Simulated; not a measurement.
# A defect in a wire: Ag wire along [100], 5 atoms a period, vacancy of one Ag

What does the defect do to the conductance?

Program: an electronic-structure code. Level of theory: DFT PBE, plane waves, PAW; relaxation of a wire's period, in the first sound run; inputs show where later runs differ. Results are calculated unless marked as measured.

## Step 1: The starting structure

The cell holds 5 atoms: 5 Ag. Cell: a = 10.950 Å, b = 10.950 Å, c = 4.150 Å, α = 90.0°, β = 90.0°, γ = 90.0°. Vacuum lies along a and b. The structure's axis is c.

## Step 2: Relaxing the period

Band widths follow the bond lengths, so the wire is relaxed first. The atoms and the third cell vector are free; the box across stays fixed as vacuum. A Fermi-Dirac smearing is set since the result may be a metal. The pressure printed is a third of the stress's trace over the whole box, vacuum included; only the stress along the axis is relaxed.

File input.yaml:

```yaml
crystal:
  lattice:
    - [10.95, 0.0, 0.0]
    - [0.0, 10.95, 0.0]
    - [0.0, 0.0, 4.15]
  atoms:
    - { symbol: Ag, position: [0.5, 0.5, 0.0] }
    - { symbol: Ag, position: [0.310502283, 0.5, 0.5] }
    - { symbol: Ag, position: [0.5, 0.310502283, 0.5] }
    - { symbol: Ag, position: [0.5, 0.689497717, 0.5] }
    - { symbol: Ag, position: [0.689497717, 0.5, 0.5] }
kpoints:
  mp_grid: { grid: [1, 1, 20] }
scf:
  occupations: { method: fermi_dirac, width: 0.05 }
hamiltonian:
  xc: pbe
relax:
  cell: { fix: [a, b, alpha, beta, gamma] }
  max_steps: 60
```

Command:

```bash
$ dft run input.yaml --threads 4 --pin off --max-ram 16384MiB --backend cpu --events-out ev --progress --plain --runs-dir out
```

Numbers of over 12 decimals in the logs are rounded to 6 here.

The log of the run:

```text
Engine: dft, aarch64-unknown-linux-gnu
Pseudopotentials: kind: paw
Pseudopotential: Ag, paw, valence charge 19, recommended cutoff 420 eV (normal), Ag.paw
Functional definition: PBE
  parameter kappa = 0.804
  parameter beta = 0.066725
  exchange = pbe_x(kappa = kappa, mu = beta*pi^2/3)
  correlation = pbe_c(beta = beta)
Crystal: 5 atoms, lattice volume = 497.595 Å³
Basis set: ecut = 420 eV, 9709 PW (Γ), exchange–correlation on 150×150×60 points (8 copies of the dense FFT grid, shifted against one another)
Bands: 57, of which v1, the nominal top of the filled ones, is band 48 counted from 1 (47 counted from 0)
Symmetry: 16 space group operations
Space group: P4/mmm (ITA 123), of the structure as read, at distance tolerance 7.9e-5 Å
k-points: 11 of 20
Non-local potential: Ag, projectors of the file, l = 0: 3, l = 1: 2, l = 2: 2, l = 3: 1
PAW form: soft (Blöchl's): semilocal exchange-correlation on the pseudo side does not see the compensation charge
PAW one-centre angular grid: Ag, 590 points (default); XC on 64 Gauss nodes
Initial density: superposition of atomic densities (neutral atoms: chi_scale 0, normalization atom), corrected by the library's trained network
Initial wavefunctions: pseudopotential atomic-orbital guess
Functional: x = pbe(κ = 0.804, μ = 0.219515), c = pbe(β = 0.066725)
SCF iter   1: F=—  HF=-37947.918215 eV  |F-HF|=—  |Δ(HF+E_count)|=         —  Δρ=2.18e-3  dr2=4.62e-2  ethr=1.77e-3  ⟨swp⟩=8.3  Hψ=2611  notcnv=0  defer=5
preconditioner: auto → LDOS  [insulator: Δε(μ)=0.303 eV  Ē_g=6.536 eV  σ=0.050 eV  W_gap=0.77  n_scr=86 (ndim 8)  ℏωp=12.3 eV  f_vac=0.680  D(μ)=1.72/eV (n_scr^D=4)  ε∞_Penn≈4.6  β→1.0]
SCF iter   2: F=—  HF=-37947.921598 eV  |F-HF|=—  |Δ(HF+E_count)|=   3.38e-3  Δρ=2.33e-3  dr2=3.36e-2  ethr=4.86e-5  ⟨swp⟩=2.8  Hψ=1338  notcnv=0  defer=27
SCF iter   3: F=—  HF=-37947.914620 eV  |F-HF|=—  |Δ(HF+E_count)|=   6.98e-3  Δρ=4.37e-4  dr2=1.02e-3  ethr=3.53e-5  ⟨swp⟩=2.1  Hψ=1198  notcnv=0  defer=27
SCF iter   4: F=—  HF=-37947.914595 eV  |F-HF|=—  |Δ(HF+E_count)|=   2.55e-5  Δρ=1.80e-4  dr2=1.81e-4  ethr=1.07e-6  ⟨swp⟩=2.0  Hψ=1150  notcnv=0  defer=27
SCF iter   5: F=—  HF=-37947.914579 eV  |F-HF|=—  |Δ(HF+E_count)|=   1.55e-5  Δρ=6.38e-5  dr2=2.94e-5  ethr=1.91e-7  ⟨swp⟩=2.0  Hψ=1124  notcnv=0  defer=27
SCF iter   6: F=—  HF=-37947.914451 eV  |F-HF|=—  |Δ(HF+E_count)|=   1.28e-4  Δρ=1.25e-5  dr2=9.65e-7  ethr=3.09e-8  ⟨swp⟩=2.0  Hψ=916  notcnv=0  defer=27
SCF iter   7: F=—  HF=-37947.914452 eV  |F-HF|=—  |Δ(HF+E_count)|=   8.05e-7  Δρ=8.20e-6  dr2=3.13e-7  ethr=1.02e-9  ⟨swp⟩=2.0  Hψ=907  notcnv=0  defer=27
SCF iter   8: F=-37947.914452 eV  HF=-37947.914452 eV  |F-HF|=1.18e-8  |Δ(HF+E_count)|=   2.03e-8  Δρ=1.45e-6  dr2=9.61e-9  ethr=1.05e-10  ⟨swp⟩=2.4  Hψ=2105  notcnv=0
SCF 1 converged in 8 iterations: F = -37947.914452 eV  dr2 = 9.61e-9
  greatest PAW one-centre occupation: 1.000 electrons in one spin orbital (limit 2), on the Ag atom at site 0 (counted from 0), in its partial waves of l = 0
relax step   1: F+E_penalty+E_count = -37947.91445196 eV  Δ(F+E_penalty+E_count) = +0.000e0 eV  max|allowed force component| = 7.133e-1 eV/Å  Δτ_max = 0.0000 Å  P = -1.221 GPa  Ω = 497.595 Å³  fix = [a, b, alpha, beta, gamma]  reactions: a -0.860, b -0.860 GPa  (8 SCF iters, dr2 threshold 1.00e-7 eV, accepted)
Crystal: 5 atoms, lattice volume = 473.364 Å³
Basis set: ecut = 420 eV, 9261 PW (Γ), exchange–correlation on 150×150×60 points (8 copies of the dense FFT grid, shifted against one another)
Initial density: handed on by an earlier stage of this run
Initial wavefunctions: those handed on with the density
iter 1 solved again at ethr=4.29e-5 eV; its pass at ethr=3.10e-3 eV (dr2=4.08e-2 eV) is discarded
SCF iter   1: F=—  HF=-37948.309395 eV  |F-HF|=—  |Δ(HF+E_count)|=         —  Δρ=2.93e-3  dr2=4.42e-2  ethr=4.29e-5  ⟨swp⟩=2.4  Hψ=3033  notcnv=0
preconditioner: auto → LDOS  [insulator: Δε(μ)=0.342 eV  Ē_g=6.797 eV  σ=0.050 eV  W_gap=0.76  n_scr=86 (ndim 8)  ℏωp=12.7 eV  f_vac=0.686  D(μ)=1.61/eV (n_scr^D=4)  ε∞_Penn≈4.5  β→1.0]
SCF iter   2: F=—  HF=-37948.321148 eV  |F-HF|=—  |Δ(HF+E_count)|=   1.18e-2  Δρ=4.33e-3  dr2=7.46e-2  ethr=4.29e-5  ⟨swp⟩=2.0  Hψ=1254  notcnv=0
SCF iter   3: F=—  HF=-37948.298815 eV  |F-HF|=—  |Δ(HF+E_count)|=   2.23e-2  Δρ=8.38e-4  dr2=2.28e-3  ethr=4.29e-5  ⟨swp⟩=2.0  Hψ=1251  notcnv=0  defer=25
SCF iter   4: F=—  HF=-37948.298361 eV  |F-HF|=—  |Δ(HF+E_count)|=   4.54e-4  Δρ=1.28e-4  dr2=6.39e-5  ethr=2.40e-6  ⟨swp⟩=2.0  Hψ=1166  notcnv=0  defer=25
SCF iter   5: F=—  HF=-37948.298209 eV  |F-HF|=—  |Δ(HF+E_count)|=   1.52e-4  Δρ=4.46e-5  dr2=7.71e-6  ethr=6.73e-8  ⟨swp⟩=2.0  Hψ=1121  notcnv=0  defer=25
SCF iter   6: F=-37948.298211 eV  HF=-37948.298210 eV  |F-HF|=8.10e-8  |Δ(HF+E_count)|=   1.21e-6  Δρ=9.48e-6  dr2=4.13e-7  ethr=5.26e-10  ⟨swp⟩=3.0  Hψ=2541  notcnv=0
SCF 2 converged in 6 iterations: F = -37948.298211 eV  dr2 = 4.13e-7
relax step   2: F+E_penalty+E_count = -37948.29821053 eV  Δ(F+E_penalty+E_count) = -3.838e-1 eV  max|allowed force component| = 2.725e-2 eV/Å  Δτ_max = 0.0947 Å  P = -0.271 GPa  Ω = 473.364 Å³  energy of the carried Pulay correction = +2.068e-3 eV  fix = [a, b, alpha, beta, gamma]  reactions: a +0.118, b +0.118 GPa  (6 SCF iters, dr2 threshold 5.00e-7 eV, accepted)
Crystal: 5 atoms, lattice volume = 449.021 Å³
Basis set: ecut = 420 eV, 8797 PW (Γ), exchange–correlation on 150×150×60 points (8 copies of the dense FFT grid, shifted against one another)
iter 1 solved again at ethr=1.33e-5 eV; its pass at ethr=3.10e-3 eV (dr2=1.27e-2 eV) is discarded
SCF iter   1: F=—  HF=-37948.426170 eV  |F-HF|=—  |Δ(HF+E_count)|=         —  Δρ=1.50e-3  dr2=1.41e-2  ethr=1.33e-5  ⟨swp⟩=2.8  Hψ=3296  notcnv=0
preconditioner: auto → LDOS  [insulator: Δε(μ)=0.216 eV  Ē_g=6.956 eV  σ=0.050 eV  W_gap=0.70  n_scr=70 (ndim 8)  ℏωp=13.0 eV  f_vac=0.682  D(μ)=1.72/eV (n_scr^D=8)  ε∞_Penn≈4.5  β→1.0]
SCF iter   2: F=—  HF=-37948.429211 eV  |F-HF|=—  |Δ(HF+E_count)|=   3.04e-3  Δρ=2.19e-3  dr2=2.23e-2  ethr=1.33e-5  ⟨swp⟩=2.0  Hψ=1254  notcnv=0
SCF iter   3: F=—  HF=-37948.422769 eV  |F-HF|=—  |Δ(HF+E_count)|=   6.44e-3  Δρ=4.35e-4  dr2=7.77e-4  ethr=1.33e-5  ⟨swp⟩=2.0  Hψ=1241  notcnv=0
SCF iter   4: F=—  HF=-37948.422691 eV  |F-HF|=—  |Δ(HF+E_count)|=   7.82e-5  Δρ=8.02e-5  dr2=2.72e-5  ethr=8.18e-7  ⟨swp⟩=2.0  Hψ=1222  notcnv=0
SCF iter   5: F=—  HF=-37948.422548 eV  |F-HF|=—  |Δ(HF+E_count)|=   1.43e-4  Δρ=5.40e-5  dr2=1.24e-5  ethr=2.86e-8  ⟨swp⟩=2.0  Hψ=1140  notcnv=0
SCF iter   6: F=—  HF=-37948.422546 eV  |F-HF|=—  |Δ(HF+E_count)|=   2.02e-6  Δρ=2.22e-5  dr2=2.26e-6  ethr=1.30e-8  ⟨swp⟩=2.3  Hψ=867  notcnv=0
SCF iter   7: F=-37948.422546 eV  HF=-37948.422546 eV  |F-HF|=1.29e-7  |Δ(HF+E_count)|=   3.76e-7  Δρ=6.27e-6  dr2=1.55e-7  ethr=5.26e-10  ⟨swp⟩=4.5  Hψ=2037  notcnv=0
SCF 3 converged in 7 iterations: F = -37948.422546 eV  dr2 = 1.55e-7
relax step   3: F+E_penalty+E_count = -37948.42254584 eV  Δ(F+E_penalty+E_count) = -1.243e-1 eV  max|allowed force component| = 2.724e-1 eV/Å  Δτ_max = 0.0119 Å  P = +0.169 GPa  Ω = 449.021 Å³  energy of the carried Pulay correction = +4.331e-3 eV  fix = [a, b, alpha, beta, gamma]  reactions: a +0.474, b +0.474 GPa  (7 SCF iters, dr2 threshold 5.00e-7 eV, accepted)
[... from here on, the SCF cycles and remarks between the steps are left out ...]
relax step   4: F+E_penalty+E_count = -37948.55318580 eV  Δ(F+E_penalty+E_count) = -1.306e-1 eV  max|allowed force component| = 1.933e-1 eV/Å  Δτ_max = 0.0683 Å  P = +0.100 GPa  Ω = 424.656 Å³  energy of the carried Pulay correction = +6.811e-3 eV  fix = [a, b, alpha, beta, gamma]  reactions: a +0.410, b +0.410 GPa  (6 SCF iters, dr2 threshold 5.00e-7 eV, accepted)
relax step   5: F+E_penalty+E_count = -37948.69474461 eV  Δ(F+E_penalty+E_count) = -1.416e-1 eV  max|allowed force component| = 1.266e-1 eV/Å  Δτ_max = 0.0765 Å  P = +0.020 GPa  Ω = 400.386 Å³  energy of the carried Pulay correction = +9.529e-3 eV  fix = [a, b, alpha, beta, gamma]  reactions: a +0.346, b +0.346 GPa  (6 SCF iters, dr2 threshold 5.00e-7 eV, accepted)
relax step   6: F+E_penalty+E_count = -37948.85531377 eV  Δ(F+E_penalty+E_count) = -1.606e-1 eV  max|allowed force component| = 1.995e-1 eV/Å  Δτ_max = 0.0762 Å  P = +0.046 GPa  Ω = 376.309 Å³  energy of the carried Pulay correction = +1.251e-2 eV  fix = [a, b, alpha, beta, gamma]  reactions: a +0.465, b +0.465 GPa  (7 SCF iters, dr2 threshold 5.00e-7 eV, accepted)
relax step   7: F+E_penalty+E_count = -37949.05827414 eV  Δ(F+E_penalty+E_count) = -2.030e-1 eV  max|allowed force component| = 2.392e-1 eV/Å  Δτ_max = 0.0843 Å  P = +0.153 GPa  Ω = 352.638 Å³  energy of the carried Pulay correction = +1.577e-2 eV  fix = [a, b, alpha, beta, gamma]  reactions: a +0.536, b +0.536 GPa  (7 SCF iters, dr2 threshold 5.00e-7 eV, accepted)
relax step   8: F+E_penalty+E_count = -37949.12070745 eV  Δ(F+E_penalty+E_count) = -6.243e-2 eV  max|allowed force component| = 7.277e-2 eV/Å  Δτ_max = 0.1286 Å  P = +0.427 GPa  Ω = 328.481 Å³  energy of the carried Pulay correction = +1.949e-2 eV  fix = [a, b, alpha, beta, gamma]  reactions: a +0.165, b +0.165 GPa  (7 SCF iters, dr2 threshold 5.00e-7 eV, accepted)
relax step   9: F+E_penalty+E_count = -37949.13337161 eV  Δ(F+E_penalty+E_count) = -1.266e-2 eV  max|allowed force component| = 7.592e-2 eV/Å  Δτ_max = 0.0072 Å  P = -0.210 GPa  Ω = 336.167 Å³  energy of the carried Pulay correction = +1.826e-2 eV  fix = [a, b, alpha, beta, gamma]  reactions: a -0.167, b -0.167 GPa  (6 SCF iters, dr2 threshold 5.00e-7 eV, accepted)
relax step  10: F+E_penalty+E_count = -37949.13699335 eV  Δ(F+E_penalty+E_count) = -3.622e-3 eV  max|allowed force component| = 9.535e-3 eV/Å  Δτ_max = 0.0143 Å  P = -0.010 GPa  Ω = 335.112 Å³  energy of the carried Pulay correction = +1.843e-2 eV  fix = [a, b, alpha, beta, gamma]  reactions: a -0.014, b -0.014 GPa  (5 SCF iters, dr2 threshold 3.60e-7 eV, accepted)
Basis set: ecut = 420 eV, 6561 PW (Γ), exchange–correlation on 150×150×40 points (8 copies of the dense FFT grid, shifted against one another)
Initial wavefunctions: pseudopotential atomic-orbital guess (no wavefunctions were taken with the density)
iter 1 solved again at ethr=9.91e-7 eV; its pass at ethr=3.10e-3 eV (dr2=9.41e-4 eV) is discarded
SCF iter   1: F=—  HF=-37949.130240 eV  |F-HF|=—  |Δ(HF+E_count)|=         —  Δρ=2.82e-4  dr2=3.35e-5  ethr=9.91e-7  ⟨swp⟩=3.3  Hψ=4116  notcnv=0
preconditioner: auto → LDOS  [metal: Δε(μ)=0.075 eV  Ē_g=7.455 eV  σ=0.050 eV  W_gap=0.36  n_scr=44 (ndim 8)  ℏωp=15.0 eV  f_vac=0.619  D(μ)=1.90/eV (n_scr^D=8)  β→1.0]
SCF iter   2: F=—  HF=-37949.130374 eV  |F-HF|=—  |Δ(HF+E_count)|=   1.34e-4  Δρ=1.33e-4  dr2=4.30e-5  ethr=3.52e-8  ⟨swp⟩=2.0  Hψ=1150  notcnv=0
SCF iter   3: F=—  HF=-37949.130347 eV  |F-HF|=—  |Δ(HF+E_count)|=   2.74e-5  Δρ=6.29e-5  dr2=1.04e-5  ethr=3.52e-8  ⟨swp⟩=2.0  Hψ=1150  notcnv=0
SCF iter   4: F=—  HF=-37949.130361 eV  |F-HF|=—  |Δ(HF+E_count)|=   1.41e-5  Δρ=1.87e-5  dr2=9.18e-7  ethr=1.10e-8  ⟨swp⟩=2.0  Hψ=862  notcnv=0
SCF iter   5: F=—  HF=-37949.130018 eV  |F-HF|=—  |Δ(HF+E_count)|=   3.43e-4  Δρ=3.32e-6  dr2=2.85e-8  ethr=9.66e-10  ⟨swp⟩=2.0  Hψ=911  notcnv=0
SCF iter   6: F=—  HF=-37949.130018 eV  |F-HF|=—  |Δ(HF+E_count)|=   6.04e-9  Δρ=2.76e-7  dr2=4.84e-10  ethr=3.00e-11  ⟨swp⟩=2.0  Hψ=1144  notcnv=0
SCF iter   7: F=—  HF=-37949.130018 eV  |F-HF|=—  |Δ(HF+E_count)|=  5.82e-11  Δρ=1.48e-7  dr2=8.27e-11  ethr=1.00e-12  ⟨swp⟩=2.0  Hψ=905  notcnv=0
SCF iter   8: F=-37949.130018 eV  HF=-37949.130018 eV  |F-HF|=1.46e-11  |Δ(HF+E_count)|=  1.46e-11  Δρ=3.71e-8  dr2=8.20e-12  ethr=1.00e-12  ⟨swp⟩=4.3  Hψ=2025  notcnv=0
SCF 11 converged in 8 iterations: F = -37949.130018 eV  dr2 = 8.20e-12
relax step  11: F+E_penalty+E_count = -37949.13001775 eV  Δ(F+E_penalty+E_count) = +6.976e-3 eV  max|allowed force component| = 9.420e-3 eV/Å  Δτ_max = 0.0000 Å  P = -0.024 GPa  Ω = 335.112 Å³  fix = [a, b, alpha, beta, gamma]  reactions: a -0.024, b -0.024 GPa  stress off target by 2.51e-2 GPa on what of the cell is left free  SCF on the basis re-selected at this cell (its energy is not comparable with the rows above)  (8 SCF iters)
basis re-selected at this cell: Δ(F+E_penalty+E_count) = +6.976e-3 eV, ΔP = -0.014 GPa vs the last step (what re-selecting the basis moved, of the pressure what is left beyond the Pulay correction that the steps carried, after the strain that the cell walked since its last selection, with what the two solves' SCF thresholds leave and, on support functions, any second-order correction that the steps lacked; it is no measure of the basis error at this ecutwfc). The dense FFT grid was sized anew with the basis: this SCF ran on 75×75×20 points, the steps before it on 75×75×30, so part of this shift can come from that change (see relax.cell in the input reference). [rest of the remark cut]
SCF converged after 8 iterations
Free energy (F): -37949.130018 eV
Harris-Foulkes:  -37949.130018 eV  (|F-HF|=1.46e-11)
Internal energy: -37949.115176 eV  (E = F + TS)
E sigma→0 (E₀):  -37949.122597 eV
Entropy (-TS):   -0.014842 eV (-2.968 meV/atom)
Fermi energy:    1.240090 eV
--- Per-component energies (eV) ---
  E_band       = -2648.801620
  E_kinetic    = 2638.534786
  E_local      = -43311.092533  (includes V_loc(G=0)·N_el)
  E_nonlocal   = 404.594187
  E_hartree    = 20426.979798
  E_xc         = -918.513441
  E_vxc        = -1165.947084  (∫ρ·V_xc dr)
  E_paw        = -19516.348081  (= ΣΔE_a)
  E_vpaw       = -2068.852561  (= ΣTr[D̂ρ^β])
  E_aug_tail   = 0.001533  (compensation charges beyond the density's cutoff)
  E_ewald      = 2326.728575
  E_smearing   = -0.014842  (= −TS)
  E_closure    = -0.000000  (closes the sum)
  Σ components = -37949.130018   (vs F -37949.130018, Δ=0.00e0)
--- Forces (eV/Å), atoms counted from 1 ---
  atom   1  Ag     0.00000000     0.00000000     0.00000000
  atom   2  Ag     0.00941989    -0.00000000     0.00000000
  atom   3  Ag     0.00000000     0.00941989     0.00000000
  atom   4  Ag     0.00000000    -0.00941989     0.00000000
  atom   5  Ag    -0.00941989     0.00000000     0.00000000
  max |Σ_I F_I| component: 1.73e-18 eV/Å
--- Stress (GPa, compression-positive) ---
       -0.024108       0.000000       0.000000
        0.000000      -0.024108       0.000000
        0.000000       0.000000      -0.025113
  P = ⅓ Tr σ = -0.0244 GPa (-0.244 kbar)
--- Relaxed structure (10 steps of the walk, 10 accepted, 1 SCFs on fresh bases) ---
  F+E_penalty+E_count = -37949.13001775 eV   max|allowed force component| = 9.420e-3 eV/Å   (the final SCF, on the basis selected at the relaxed cell)
  cell:  # Å, volume = 335.1120 Å³
    - [10.95, 0.0, 0.0]
    - [0.0, 10.95, 0.0]
    - [0.0, 0.0, 2.794871]
  atoms:
    - { symbol: Ag, position: [0.5, 0.5, 0.0] }
    - { symbol: Ag, position: [0.279084, 0.5, 0.5] }
    - { symbol: Ag, position: [0.5, 0.279084, 0.5] }
    - { symbol: Ag, position: [0.5, 0.720916, 0.5] }
    - { symbol: Ag, position: [0.720916, 0.5, 0.5] }
```

The job ended after 44 s (4 threads of Arm Neoverse V1, shared host; peak memory 0.97 GiB).

Relaxation path:

```csv
step,energy less that of the first step (eV),largest force component (eV/Å),pressure (GPa),volume (Å³)
1,0.0000,0.7133,-1.22,497.60
2,-0.3838,0.0273,-0.27,473.36
3,-0.5081,0.2724,0.17,449.02
4,-0.6387,0.1933,0.10,424.66
5,-0.7803,0.1266,0.02,400.39
6,-0.9409,0.1995,0.05,376.31
7,-1.1438,0.2392,0.15,352.64
8,-1.2063,0.0728,0.43,328.48
9,-1.2189,0.0759,-0.21,336.17
10,-1.2225,0.0095,-0.01,335.11
11*,-1.2156,0.0094,-0.02,335.11
```

Relaxation steps marked * repeat the geometry before them on a plane-wave basis chosen anew for their cell, so energy and pressure can jump there.

The run keeps the 16 symmetry operations that it works with, so distortions that break them were not tested.

```csv
cell as run,before,after,change
c (Å),4.150,2.795,-32.7 %
```

The atoms that moved most (Å, along periodic axes as changes of fractional coordinates times the final cell, across vacuum about the mean position):

```csv
atom,dx,dy,dz,length
Ag4,0.000,0.344,0.000,0.344
Ag5,0.344,0.000,0.000,0.344
Ag3,0.000,-0.344,0.000,0.344
Ag2,-0.344,0.000,0.000,0.344
```

Numbers from this step:

```
energy at zero smearing    : -37949.1226 eV
cell length along the wire : 2.795 Å
```

The cell's length comes to 2.795 Å with spin left out. That is -33 % against the start, more than a small adjustment. 5 contacts a cell pass between under 1.1 and over 1.27 times the sum of covalent radii, so the wire has rearranged from the shape that names it.

(Part 1 of 3 ends here.)

[Logs are printed without paths, hosts, clocks, repeated set-up lines and the standing remarks that a program may print on its own settings, such as how far it seeks lower states.]

[Hosts, paths, dates, database ids (printed as entryN), source tags and the programs' standing remarks are cut or masked in the printed files.]
